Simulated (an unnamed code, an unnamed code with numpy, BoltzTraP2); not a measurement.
## TlAgF2 (invented, alpha-NaFeO2 type): |S| of electrons against n = N_ionised, fitted and tested on a withheld row

System: TlAgF2 (invented, alpha-NaFeO2 type), 1 Ag, 1 Tl and 2 F in the cell, space group R-3m. Cell as run: a = 5.239, b = 5.239, c = 5.239 Å, angles 43.5, 43.5, 43.5°, 4 atoms. From the study “What limits the mobility in TlAgF2 (invented, alpha-NaFeO2 type)”.

Method: DFT LDA, scalar-relativistic, plane waves, PAW (unnamed code). Settings shared by all rows: cutoff 420 eV. The relaxation-time mobilities include in-scattering, computed again from the inputs after a first pass without it. The continuum model cannot tell whether a carrier traps itself on a few atoms, as holes do in many halides and oxides. Two models stand side by side: the polaron model dresses the carrier and counts polar modes alone, while the relaxation-time model keeps the bare mass and adds acoustic and impurity scattering, so their mobilities need not agree. Hellwarth's formula also reads low where kT is well under the phonon energy, by about 3kT/2ħω. These are closed-form models on parabolic, isotropic bands, good for trends.

Parabolic valleys; elastic rates added, polar scattering with in-scattering (Rode's ladder).

Results; the value marked ? is withheld:

```csv
n = N_ionised (cm⁻³),|S| of electrons (μV/K)
1.000e15,946
1.000e16,?
1.000e17,550
1.000e18,356
1.000e19,184
1.000e20,58
```

Q: Fit the rows given and predict the |S| of electrons at n = N_ionised = 1.000e16 cm⁻³.

**Law.** For a non-degenerate semiconductor the Seebeck coefficient moves by (k/e) ln 10 = 198 μV/K for each decade of carriers, a straight line in log10 n. Only rows with |S| over 200 μV/K (a picked bound, near the onset of degeneracy) and past any maximum of |S| are used. In symbols, S = c0 + c1 log10 n, with |S| of electrons in μV/K.

**Fit.** Least squares on 3 rows: the means are 16.6667 for log10 n and 617.333 for the value; the sums about the means are Sxx = 4.66667 and Sxy = -918.667. So c1 = Sxy/Sxx = -196.86 and c0 = 617.333 − c1 × 16.6667 = 3898.29.

```csv
n = N_ionised (cm⁻³),log10 n,computed,fit,computed − fit
1.000e15,15,946,945.4,0.6
1.000e17,17,550,551.7,-1.7
1.000e18,18,356,354.8,1.2
```

The slope is -197 μV/K a decade, 99 % of the non-degenerate 198.

**Prediction.** At n = N_ionised = 1.000e16 cm⁻³, log10 n = 16, so the law predicts 748.5 μV/K. The computed value is 747 μV/K, 1.5 below the prediction (0.2 % of it). The row lies between fitted rows, so this is an interpolation.

Measured cost of this study's runs, whether or not they are used above (LDA, TlAgF2, 4 atoms), all on 2 threads of AMD EPYC 7R43 (Zen 3), shared host:

| program | run | k-mesh | cutoff | dense mesh | runs | wall time |
| --- | --- | --- | --- | --- | --- | --- |
| unnamed code | SCF | 6×6×6 | 420 eV | – | 2 | 2.5 to 35 s each |
| unnamed code | cell relaxation | 6×6×6 | 420 eV | – | 1 | 21 s |
| unnamed code | cell relaxation | 9×9×9 | 420 eV | – | 2 | 21 s each |
| unnamed code | SCF | 9×9×9 | 420 eV | – | 1 | 4.3 s |
| unnamed code | SCF, dense-mesh levels and bands, from a saved state | 9×9×9 | 420 eV | 18×18×18 | 1 | 28 s |
| unnamed code | SCF and states at listed k-points, from a saved state | 9×9×9 | 420 eV | – | 3 | 4.7 to 8.8 s each |
| BoltzTraP2 | BoltzTraP2 interpolation and integration | – | – | 18×18×18 | 1 | 14 s |
| unnamed code | relaxation of atoms and states at listed k-points | 6×6×6 | 420 eV | – | 6 | 4.2 to 13 s each |
| unnamed code | relaxation of atoms | 6×6×6 | 420 eV | – | 1 | 16 s |
| unnamed code | DFPT phonons | 9×9×9 | 420 eV | – | 1 | 4.7 min |

[Launcher and loader lines and one remark on files are left out of these logs.]

[Logs are printed without paths, hosts, clocks, repeated set-up lines and the standing remarks that a program may print on its own settings, such as how far it seeks lower states.]

[Hosts, paths, dates, database ids (printed as entryN), source tags and the programs' standing remarks are cut or masked in the printed files.]
